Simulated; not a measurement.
# The potential step between two gates: 1T-MgF2 bilayer, AA

Two oppositely charged gates put a neutral stack in a displacement field D. The voltage between them is D/ε₀ times an electrical distance, shorter than the real one because the stack screens.

How it was computed: unnamed code, plane waves with PAW datasets (the program's set soft_2), PBE-D3(BJ); isolated slab, charged sheets 5 Å from the outer atoms behind model barriers, atoms held. Voltages count from the uncharged case.

```tsv
run	D/ε₀ (V/nm)	step in an electron's potential, upper less lower gate (eV)
run 1	−3.619	−4.438
run 2	−1.810	−2.219
run 3	0.000	0.000
run 4	1.810	2.219
run 5	3.619	4.438
run 6	5.428	?
```

Q: Estimate the withheld value from the rows shown.

A least-squares line through the 5 rows shown has slope 1.2262 and intercept 0.0000; no row lies more than 0.001 eV off it. The size of the slope, 1.226 nm, is the electrical distance; the sheets are 1.634 nm apart, and screening reaches beyond the outer atoms. At 5.428 it gives 1.2262 × 5.428 + 0.0000 = 6.656 eV, beyond the rows fitted. Rounding and scatter of the rows alone allow about ±0.002 eV there.

The run itself gives 6.655 eV: a miss of −0.001 eV, or 0.0 % of the value. Screening stays linear to within 1 % over this range.

Caveats: The gates are model sheets, not atoms.

Wall times in the study that this comes from, which may hold more runs than are used here (PBE-D3(BJ), MgF2, 6 atoms, cutoff 420 eV), all on 4 threads of Intel Xeon Platinum 8375C at 2.90GHz (Ice Lake), shared host:

| run | k-mesh | runs | wall time |
| --- | --- | --- | --- |
| cell relaxation | 12×12×1 | 1 | 14 s |
| SCF, bands and DOS | 30×30×1 | 3 | 29 to 33 s each |
| SCF and bands | 30×30×1 | 3 | 30 to 35 s each |

[Logs are printed without paths, hosts, clocks, repeated set-up lines and the standing remarks that a program may print on its own settings, such as how far it seeks lower states.]
